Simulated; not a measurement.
**Simulated STM of Pd(100)-(2x1) missing row**

What would an STM show on Pd(100)-(2x1) missing row at several biases?

Program: an electronic-structure code. Level of theory: plane-wave DFT, PBE-D3(BJ), built-in PAW, in the first sound run; inputs show where later runs differ. Results are calculated unless marked as measured.

Most raw output is cut from this account.

**1. The starting structure**

The cell holds 7 atoms: 7 Pd. Its edges and angles: a = 5.501 Å, b = 2.751 Å, c = 22.835 Å, α = 90.0°, β = 90.0°, γ = 90.0°. Vacuum lies along c.

**2. Relaxation**

The structure is relaxed first, because levels and dipoles at a surface follow the positions of the outer atoms.

input.yaml

```yaml
crystal:
  lattice:
    - [5.5012907576, 0.0, 0.0]
    - [0.0, 2.7506453788, 0.0]
    - [0.0, 0.0, 22.835]
  atoms:
    - { symbol: Pd, position: [0.25, 0.5, 0.3722356032] }
    - { symbol: Pd, position: [0.75, 0.5, 0.3722356032] }
    - { symbol: Pd, position: [0.0, 0.0, 0.4574118677] }
    - { symbol: Pd, position: [0.5, 0.0, 0.4574118677] }
    - { symbol: Pd, position: [0.25, 0.5, 0.5425881323] }
    - { symbol: Pd, position: [0.75, 0.5, 0.5425881323] }
    - { symbol: Pd, position: [0.0, 0.0, 0.6277643968] }
kpoints:
  mp_grid: { grid: [5, 10, 1] }
hamiltonian:
  xc: pbe
  dispersion: d3bj
scf:
  occupations: { method: fermi_dirac, width: 0.1 }
  convergence: { dr2_threshold: 1.0e-08 }
efield:
  axis: 3
  dipole_correction: true
  ramp_position: 0.97
  ramp_width: 0.06
relax:
  f_tol: 0.015
  max_steps: 90
  constraints: [{ sites: [0, 1, 2, 3] }]
output:
  write_potential: true
  write_density: true
  volumetric_format: npy
```

Run with:

```sh
> dft run input.yaml --threads 2 --pin off --max-ram 3072MiB --backend cpu --events-out ev --progress --plain --runs-dir out
```

It took 2.3 min on 2 threads of Arm Neoverse N1, shared host; peak memory 0.74 GiB.

Relaxation path:

```csv
step,energy less that of the first step (eV),largest force component (eV/Å)
1,0.0000,0.5535
2,-0.0491,0.2731
3,-0.0548,0.0132
```

Forces are held to the 4 operations that the run works with; a distortion that breaks them can't arise in this run.

The atoms that moved most (Å):

```csv
atom,dx,dy,dz,length
Pd7,0.000,0.000,-0.126,0.126
Pd5,0.050,0.000,0.009,0.050
Pd6,-0.050,0.000,0.009,0.050
```

This step gave:

| Property | Result |
| --- | --- |
| energy at zero smearing | -48809.8131 eV |
| work function, upper face | 4.713 eV |
| work function, lower face | 5.087 eV |
| dipole along the normal | 0.03121 e·Å |
| step between the vacuum levels | -0.3732 eV |

The relaxation took 3 steps and lowered the energy by 0.055 eV; the largest force on the free atoms ends at 0.013 eV/Å.

The work function of the upper face is 4.71 eV.

**3. Band densities for the images**

This step: plane-wave DFT, PBE-D3(BJ), built-in PAW; Tersoff-Hamann images.

In the Tersoff-Hamann model the current follows the density of the states between the Fermi level and the bias, at the tip's place. That density is a faint tail, so the mesh is dense, empty bands are added and converged tightly, and narrow windows give the spectrum.

input.yaml

```yaml
crystal:
  lattice:
    - [5.5012907576, 0.0, 0.0]
    - [0.0, 2.7506453788, 0.0]
    - [0.0, 0.0, 22.835]
  atoms:
    - { symbol: Pd, position: [0.25, 0.5, 0.3722356032] }
    - { symbol: Pd, position: [0.75, 0.5, 0.3722356032] }
    - { symbol: Pd, position: [0.0, 0.0, 0.4574118677] }
    - { symbol: Pd, position: [0.5, 0.0, 0.4574118677] }
    - { symbol: Pd, position: [0.25902569, 0.5, 0.5429826114] }
    - { symbol: Pd, position: [0.74097431, 0.5, 0.5429826114] }
    - { symbol: Pd, position: [0.0, 0.0, 0.6222291742] }
kpoints:
  mp_grid: { grid: [12, 22, 1] }
hamiltonian:
  xc: pbe
  dispersion: d3bj
scf:
  occupations: { method: fermi_dirac, width: 0.05 }
  convergence: { dr2_threshold: 1.0e-09 }
  n_extra_bands: 17
efield:
  axis: 3
  dipole_correction: true
  ramp_position: 0.97
  ramp_width: 0.06
output:
  band_densities:
    - { e_range: [-0.2, 0] }
    - { e_range: [-0.7, 0] }
    - { e_range: [-1.5, 0] }
    - { e_range: [0, 0.2] }
    - { e_range: [0, 0.7] }
    - { e_range: [0, 1.5] }
    - { e_range: [-2.0, -1.8] }
    - { e_range: [-1.8, -1.6] }
    - { e_range: [-1.6, -1.4] }
    - { e_range: [-1.4, -1.2] }
    - { e_range: [-1.2, -1.0] }
    - { e_range: [-1.0, -0.8] }
    - { e_range: [-0.8, -0.6] }
    - { e_range: [-0.6, -0.4] }
    - { e_range: [-0.4, -0.2] }
    - { e_range: [0.2, 0.4] }
    - { e_range: [0.4, 0.6] }
    - { e_range: [0.6, 0.8] }
    - { e_range: [0.8, 1.0] }
    - { e_range: [1.0, 1.2] }
    - { e_range: [1.2, 1.4] }
    - { e_range: [1.4, 1.6] }
    - { e_range: [1.6, 1.8] }
    - { e_range: [1.8, 2.0] }
  band_residual_tolerance: 0.0001
  dos: { projected: true, e_range: [-5, 4] }
  write_potential: true
  write_density: true
  volumetric_format: npy
```

Elapsed: 6 min, on 2 threads; peak memory 2.3 GiB; 12 min of CPU time.

This step gave:

```
energy at zero smearing        : -48809.7495 eV
work function, upper face      : 4.723 eV
work function, lower face      : 5.104 eV
dipole along the normal        : 0.03185 e·Å
decay constant at -0.2 V       : 1.244 Å⁻¹
decay constant at -0.7 V       : 1.238 Å⁻¹
decay constant at -1.5 V       : 1.261 Å⁻¹
decay constant at +0.2 V       : 1.153 Å⁻¹
decay constant at +0.7 V       : 1.112 Å⁻¹
decay constant at +1.5 V       : 1.069 Å⁻¹
step between the vacuum levels : -0.3809 eV
```

Tip height over the top atom over a1 and a2. Constant current at the density 4.982e-06 e/Å^3, sample bias +0.2 V.

Values in Å, 12 rows by 16 columns, each cell a mean:
```
4.21 4.19 4.15 4.08 3.98 3.86 3.74 3.63 3.58 3.65 3.76 3.88 4.01 4.10 4.16 4.19
4.20 4.19 4.15 4.08 3.97 3.86 3.73 3.63 3.58 3.64 3.76 3.88 4.01 4.09 4.15 4.19
4.20 4.18 4.14 4.08 3.97 3.85 3.73 3.62 3.58 3.64 3.75 3.87 4.00 4.09 4.15 4.19
4.19 4.18 4.14 4.07 3.96 3.85 3.72 3.62 3.57 3.63 3.74 3.87 4.00 4.08 4.14 4.18
4.19 4.17 4.13 4.07 3.96 3.84 3.72 3.61 3.57 3.63 3.74 3.86 3.99 4.08 4.14 4.18
4.19 4.17 4.13 4.07 3.96 3.84 3.72 3.61 3.57 3.63 3.74 3.86 3.99 4.08 4.14 4.18
4.19 4.17 4.13 4.07 3.96 3.84 3.72 3.61 3.57 3.63 3.74 3.86 3.99 4.08 4.14 4.18
4.19 4.18 4.13 4.07 3.96 3.85 3.72 3.61 3.57 3.63 3.74 3.87 4.00 4.08 4.14 4.18
4.20 4.18 4.14 4.07 3.97 3.85 3.73 3.62 3.58 3.64 3.75 3.87 4.00 4.09 4.15 4.19
4.20 4.19 4.14 4.08 3.97 3.86 3.73 3.62 3.58 3.64 3.75 3.88 4.01 4.09 4.15 4.19
4.21 4.19 4.15 4.08 3.98 3.86 3.74 3.63 3.58 3.64 3.76 3.88 4.01 4.09 4.16 4.19
4.21 4.19 4.15 4.08 3.98 3.86 3.74 3.63 3.59 3.65 3.76 3.88 4.01 4.10 4.16 4.20
```
Columns: a1 from 0 to 0.95; rows upwards: a2 from 0 to 0.95.

Tip height over the top atom over a1 and a2. Constant current at the density 1.801e-05 e/Å^3, sample bias +0.7 V.

Ten even steps from '_' (3.59 Å) to '@' (4.20 Å):
```
@@@@@@%%##**++--..______..--++**##%%@@@@
@@@@@@%%##**++--..______..--++**##%%@@@@
@@@@@@%%##**++--..______..--++**##%%@@@@
@@@@@@%%##**++--..______..--++**##%%@@@@
@@@@@@%%##**==--..______..--==**##%%@@@@
@@@@@@%%##**==--..______..--==**##%%@@@@
@@@@@@%%##**==--..______..--==**##%%@@@@
@@@@@@%%##**==--..______..--==**##%%@@@@
@@@@@@%%##**==--..______..--==**##%%@@@@
@@@@@@%%##**==--..______..--==**##%%@@@@
@@@@@@%%##**==--..______..--==**##%%@@@@
@@@@@@%%##**==--..______..--==**##%%@@@@
@@@@@@%%##**==--..______..--==**##%%@@@@
@@@@@@%%##**==--..______..--==**##%%@@@@
@@@@@@%%##**==--..______..--==**##%%@@@@
@@@@@@%%##**++--..______..--++**##%%@@@@
@@@@@@%%##**++--..______..--++**##%%@@@@
@@@@@@%%##**++--..______..--++**##%%@@@@
@@@@@@%%##**++--..______..--++**##%%@@@@
@@@@@@%%##**++--..______..--++**##%%@@@@
```
Columns: a1 from 0 to 0.95; rows upwards: a2 from 0 to 0.95.

Tip height over the top atom over a1 and a2. Constant current at the density 2.748e-06 e/Å^3, sample bias -0.2 V.

Ten even steps from '0' (3.63 Å) to '9' (4.18 Å):
```
99988654210124568899
99988653210123568899
99987653210123567899
99987653210123567899
99987653200023567899
99987653200023567899
99987653100013567899
99987653100013567899
99987643100013467899
99987643100013467899
99987643100013467899
99987653100013567899
99987653100013567899
99987653200023567899
99987653200023567899
99987653210123567899
99987653210123567899
99988653210123568899
99988654210124568899
99988654210124568899
```
Columns: a1 from 0 to 0.95; rows upwards: a2 from 0 to 0.95.

Tip height over the top atom over a1 and a2. Constant current at the density 1.403e-05 e/Å^3, sample bias -0.7 V.

Values in Å, 12 rows by 16 columns, each cell a mean:
```
4.21 4.19 4.15 4.08 3.97 3.85 3.72 3.61 3.56 3.62 3.74 3.87 4.01 4.10 4.16 4.20
4.21 4.19 4.15 4.08 3.97 3.85 3.72 3.60 3.56 3.62 3.74 3.87 4.00 4.09 4.16 4.20
4.21 4.19 4.14 4.08 3.96 3.84 3.71 3.60 3.55 3.61 3.73 3.86 4.00 4.09 4.15 4.19
4.20 4.18 4.14 4.07 3.96 3.83 3.70 3.59 3.54 3.61 3.73 3.86 3.99 4.08 4.15 4.19
4.20 4.18 4.14 4.07 3.95 3.83 3.70 3.58 3.54 3.60 3.72 3.85 3.99 4.08 4.14 4.18
4.20 4.18 4.13 4.06 3.95 3.83 3.70 3.58 3.54 3.60 3.72 3.85 3.99 4.08 4.14 4.18
4.20 4.18 4.13 4.06 3.95 3.83 3.70 3.58 3.54 3.60 3.72 3.85 3.99 4.08 4.14 4.18
4.20 4.18 4.14 4.07 3.95 3.83 3.70 3.59 3.54 3.60 3.72 3.85 3.99 4.08 4.15 4.19
4.20 4.19 4.14 4.07 3.96 3.84 3.71 3.59 3.55 3.61 3.73 3.86 3.99 4.09 4.15 4.19
4.21 4.19 4.15 4.08 3.96 3.84 3.71 3.60 3.55 3.62 3.74 3.87 4.00 4.09 4.16 4.20
4.21 4.19 4.15 4.08 3.97 3.85 3.72 3.60 3.56 3.62 3.74 3.87 4.00 4.09 4.16 4.20
4.21 4.19 4.15 4.08 3.97 3.85 3.72 3.61 3.56 3.62 3.74 3.87 4.01 4.10 4.16 4.20
```
Columns: a1 from 0 to 0.95; rows upwards: a2 from 0 to 0.95.

Density over a1 and a2. Constant height 4 Å over the top atom, sample bias -0.7 V.

Ten even steps from '0' (0.53 × 1e-5 e/Å³) to '9' (2.47 × 1e-5 e/Å³):
```
99875421000001245789
99875421000001245789
99875421000001245789
99875421000001245789
99875421000001245789
99875421000001245789
99875421000001245789
99865421000001245689
99865421000001245689
99865321000001235689
99865421000001245689
99865421000001245689
99875421000001245789
99875421000001245789
99875421000001245789
99875421000001245789
99875421000001245789
99875421000001245789
99875421000001245789
99875421000001245789
```
Columns: a1 from 0 to 0.95; rows upwards: a2 from 0 to 0.95.

Table of local density of states 4 A over the top atom by energy, zero at the Fermi level; values in e/(Å³ eV):

| energy (eV) | mean over the cell | over Pd (atom 7) |
| --- | --- | --- |
| -1.90 | 3.6e-6 | 5.2e-6 |
| -1.70 | 3.4e-6 | 5.6e-6 |
| -1.50 | 3.1e-6 | 6.1e-6 |
| -1.30 | 3.9e-6 | 7.7e-6 |
| -1.10 | 4.5e-6 | 8.8e-6 |
| -0.90 | 7.2e-6 | 1.2e-5 |
| -0.70 | 1.3e-5 | 2.4e-5 |
| -0.50 | 2.9e-5 | 5.4e-5 |
| -0.30 | 1.9e-5 | 3.1e-5 |
| -0.10 | 1.4e-5 | 2.2e-5 |
| 0.10 | 2.5e-5 | 4.2e-5 |
| 0.30 | 2.4e-5 | 3.9e-5 |
| 0.50 | 2.0e-5 | 3.4e-5 |
| 0.70 | 3.1e-5 | 4.8e-5 |
| 0.90 | 4.3e-5 | 6.8e-5 |
| 1.10 | 7.0e-5 | 1.2e-4 |
| 1.30 | 3.1e-5 | 5.8e-5 |
| 1.50 | 6.2e-5 | 9.8e-5 |
| 1.70 | 5.5e-5 | 8.0e-5 |
| 1.90 | 1.5e-4 | 2.1e-4 |

States from -0.7 to 0 eV. Planar mean of the window's density against height over the top atom:

```csv
height over the top atom (Å),planar mean of the window's density (e/Å³)
1.50,0.00627
1.75,0.00345
2.00,0.00187
2.25,0.00102
2.50,5.6e-4
2.75,3.0e-4
3.00,1.6e-4
3.25,8.9e-5
3.50,4.8e-5
3.75,2.6e-5
4.00,1.4e-5
4.25,7.5e-6
4.50,4.1e-6
4.75,2.2e-6
5.00,1.2e-6
5.25,6.3e-7
5.50,3.4e-7
5.75,1.8e-7
6.00,9.8e-8
6.25,5.3e-8
6.50,2.8e-8
6.75,1.5e-8
7.00,8.3e-9
```

Projected DOS per atom over height of the atomic layer and energy from the Fermi level. Layers: Pd2 Pd2 Pd2 Pd from below.

Values in states/eV, 22 rows by 4 columns, each cell a mean:
```
0.01 0.01 0.01 0.01
0.01 0.02 0.02 0.01
0.02 0.03 0.02 0.02
0.02 0.03 0.02 0.02
0.03 0.03 0.03 0.03
0.03 0.04 0.04 0.04
0.04 0.05 0.05 0.05
0.05 0.07 0.06 0.07
0.27 0.14 0.16 0.10
1.55 1.80 1.88 1.91
2.38 2.18 2.04 2.34
2.63 1.90 1.84 2.99
2.67 1.48 1.92 3.12
2.50 1.61 1.64 2.91
2.67 1.53 1.74 2.86
2.08 1.98 2.20 2.08
1.76 1.55 2.55 1.52
1.83 1.73 2.15 1.93
1.39 1.63 1.56 0.95
1.18 2.32 1.40 0.71
0.98 2.98 1.97 0.45
0.30 1.26 1.07 0.30
```
Columns: height of the atomic layer (Å) from 8.5 to 14.2; rows upwards: energy from the Fermi level (eV) from -4.97 to 3.92.

Band density in the ca plane at fractional y = 0.500, with atoms of Pd within 0.2 Å of it.

Values in Å⁻³, 8 rows by 16 columns, each cell a mean:
```
0.00 0.00 0.00 0.00 0.01 0.04 0.00 0.00 0.01 0.03 0.00 0.00 0.00 0.00 0.00 0.00
0.00 0.00 0.00 0.00 0.04 0.21 0.03 0.00 0.04 0.23 0.03 0.00 0.00 0.00 0.00 0.00
0.00 0.00 0.00 0.00 0.04 0.16 0.02 0.00 0.06 0.19 0.02 0.00 0.00 0.00 0.00 0.00
0.00 0.00 0.00 0.00 0.01 0.02 0.00 0.00 0.01 0.02 0.00 0.00 0.00 0.00 0.00 0.00
0.00 0.00 0.00 0.00 0.01 0.04 0.01 0.00 0.01 0.05 0.01 0.00 0.00 0.00 0.00 0.00
0.00 0.00 0.00 0.00 0.05 0.21 0.03 0.00 0.07 0.24 0.02 0.00 0.00 0.00 0.00 0.00
0.00 0.00 0.00 0.00 0.04 0.16 0.02 0.00 0.03 0.16 0.02 0.00 0.00 0.00 0.00 0.00
0.00 0.00 0.00 0.00 0.01 0.01 0.00 0.00 0.01 0.01 0.00 0.00 0.00 0.00 0.00 0.00
```
Columns run along c (16.0 Å, from fractional 0.14 to 0.84 of the cell), rows up along a (5.5 Å). Atoms in or near the plane, at fractional coordinates: Pd at (0.37, 0.25), Pd at (0.37, 0.75), Pd at (0.54, 0.26), Pd at (0.54, 0.74).

Band density in the ca plane at fractional y = 0.500, with atoms of Pd within 0.2 Å of it.

Ten steps, logarithmic in the rise over the least value, from '0' (0.0 Å⁻³) to '9' (1.1 Å⁻³), each cell a mean:
```
00000000000123332001110123321112221000000000
00000000001246665300100356642112211000000000
00000000001368998520002588974211110000000000
00000000002468999620002699985211100000000000
00000000001368898520002589875210000000000000
00000000001245665310101367653210000000000000
00000000001123332101111133332100000000000000
00000000001122221011110111222100000000000000
00000000001234444201111246543100000000000000
00000000001357887410001478874210000000000000
00000000001368999620002689985210000000000000
00000000001368998520002689974211110000000000
00000000001357787410001467863111111000000000
00000000001234443101110135531112221000000000
00000000000122211011111012211122221100000000
```
Columns run along c (16.0 Å, from fractional 0.14 to 0.84 of the cell), rows up along a (5.5 Å). Atoms in or near the plane, at fractional coordinates: Pd at (0.37, 0.25), Pd at (0.37, 0.75), Pd at (0.54, 0.26), Pd at (0.54, 0.74).

Band density in the ca plane at fractional y = 0.500, with atoms of Pd within 0.2 Å of it.

Ten steps, logarithmic in the rise over the least value, from '0' (0.0 Å⁻³) to '9' (2.4 Å⁻³), each cell a mean:
```
00000000000123332111110123321122221000000000
00000000001245665311111346642112211000000000
00000000001368898520002578863111110000000000
00000000001369999630003689985211000000000000
00000000001368898520012578875210000000000000
00000000001245665311111367653210000000000000
00000000000123332111111123332100000000000000
00000000000122221011111112221100000000000000
00000000001234553211111245543100000000000000
00000000001357787420012478764210000000000000
00000000001368999620013689985210000000000000
00000000001368999620002689874211100000000000
00000000001357787421001467752111110000000000
00000000001234543211111234431122211000000000
00000000000122221011110012211122221000000000
```
Columns run along c (16.0 Å, from fractional 0.14 to 0.84 of the cell), rows up along a (5.5 Å). Atoms in or near the plane, at fractional coordinates: Pd at (0.37, 0.25), Pd at (0.37, 0.75), Pd at (0.54, 0.26), Pd at (0.54, 0.74).

By hand: a state at energy E under a flat barrier decays with κ = 0.512 √(barrier in eV) Å⁻¹. For the window at +0.2 V the mean barrier is 4.72 − (+0.10) = 4.62 eV, so κ = 1.10 Å⁻¹ for states at the zone centre; the fit gives 1.15 Å⁻¹. It is larger, as for states with momentum along the surface, which decay faster.

Over the biases and setpoints the corrugation runs from 0.56 to 0.69 Å.

**4. Varying the input**

A run with a changed input: it repeats the earlier run that gave the images with kpoints.mp_grid.grid from [12, 22, 1] to [3, 6, 1]; its output block differs too.

input.yaml, the sections that differ from step 3:

```yaml
kpoints:
  mp_grid: { grid: [3, 6, 1] }
output:
  band_densities: [{ e_range: [-0.7, 0] }, { e_range: [0, 0.7] }]
  write_potential: true
  write_density: true
  volumetric_format: npy
# crystal, hamiltonian, scf, efield: as in step 3
```

Wall time 33 s (2 threads); peak memory 0.66 GiB.

```
                      quantity  this run  earlier run  difference
work function, upper face (eV)     4.764        4.723       0.041
work function, lower face (eV)     5.161        5.104       0.057
 dipole along the normal (e·Å)   0.03319      0.03185      0.0013
decay constant at -0.7 V (Å⁻¹)     1.248        1.238       0.011
decay constant at +0.7 V (Å⁻¹)     1.098        1.112      -0.014
```

What moves beyond 0.01 in its unit (for the dipole 0.5 % and 5e-5 e·Å): dipole along the normal (+0.00134 e·Å), work function, lower face (+0.0571 eV), work function, upper face (+0.0411 eV), decay constant at +0.7 V (-0.0136 Å⁻¹) and decay constant at -0.7 V (+0.0107 Å⁻¹).

The change shows in the results, which are not taken further.

**5. Varying the input**

An input spoilt on purpose, to show how the run answers: it repeats the earlier run that gave the images with crystal.atoms[5].position from [0.74097431, 0.5, 0.5429826114] to [0.01817755, 0.0, 0.45741187], and scf.max_iter set to 80; its output block differs too.

input.yaml: that of step 4 with these lines changed.

```diff
@@ -11,6 +11,6 @@
     - { symbol: Pd, position: [0.25902569, 0.5, 0.5429826114] }
-    - { symbol: Pd, position: [0.74097431, 0.5, 0.5429826114] }
+    - { symbol: Pd, position: [0.01817755, 0.0, 0.45741187] }
     - { symbol: Pd, position: [0.0, 0.0, 0.6222291742] }
 kpoints:
-  mp_grid: { grid: [3, 6, 1] }
+  mp_grid: { grid: [12, 22, 1] }
 hamiltonian:
@@ -22,2 +22,3 @@
   n_extra_bands: 17
+  max_iter: 80
 efield:
```

Wall time 10 min (2 threads); peak memory 1.5 GiB.

The run was cut off at its time limit.

The program's message: “Error: SIGTERM received: cancelled by the caller after 2 completed SCF iterations”

The fault put into the input: atoms that overlap.

**6. Summary of results**

```yaml
work_function: 4.72 eV
filled_states_sample_bias_minus_0p2_v_setpoint_the_mean_density_at_4_a: corrugation 0.56 Å, highest over Pd
filled_states_sample_bias_minus_0p7_v_setpoint_the_mean_density_at_4_a: corrugation 0.69 Å, highest over Pd
filled_states_sample_bias_minus_1p5_v_setpoint_the_mean_density_at_4_a: corrugation 0.67 Å, highest over Pd
empty_states_sample_bias_plus_0p2_v_setpoint_the_mean_density_at_4_a: corrugation 0.65 Å, highest over Pd
empty_states_sample_bias_plus_0p7_v_setpoint_the_mean_density_at_4_a: corrugation 0.61 Å, highest over Pd
empty_states_sample_bias_plus_1p5_v_setpoint_the_mean_density_at_4_a: corrugation 0.68 Å, highest over Pd
```

**Reading.** The bright spots lie over Pd in the filled states and over Pd in the empty states, with corrugations from 0.56 to 0.69 Å. Between 3 and 5 Å the density falls as exp(−2κz) with κ from 1.07 to 1.26 Å⁻¹, so the current drops by a factor of 8.5 to 12 per ångström. The Tersoff-Hamann model takes an s-wave tip and leaves out forces between tip and sample. Images nearer than 3 Å are at the edge of what it can describe. The in-plane cell was held at the value typed in, not relaxed. Spin-orbit coupling is left out, which matters for the bands of elements this heavy.

[Logs are printed without paths, hosts, clocks, repeated set-up lines and the standing remarks that a program may print on its own settings, such as how far it seeks lower states.]

[Hosts, paths, dates, database ids (printed as entryN), source tags and the programs' standing remarks are cut or masked in the printed files.]
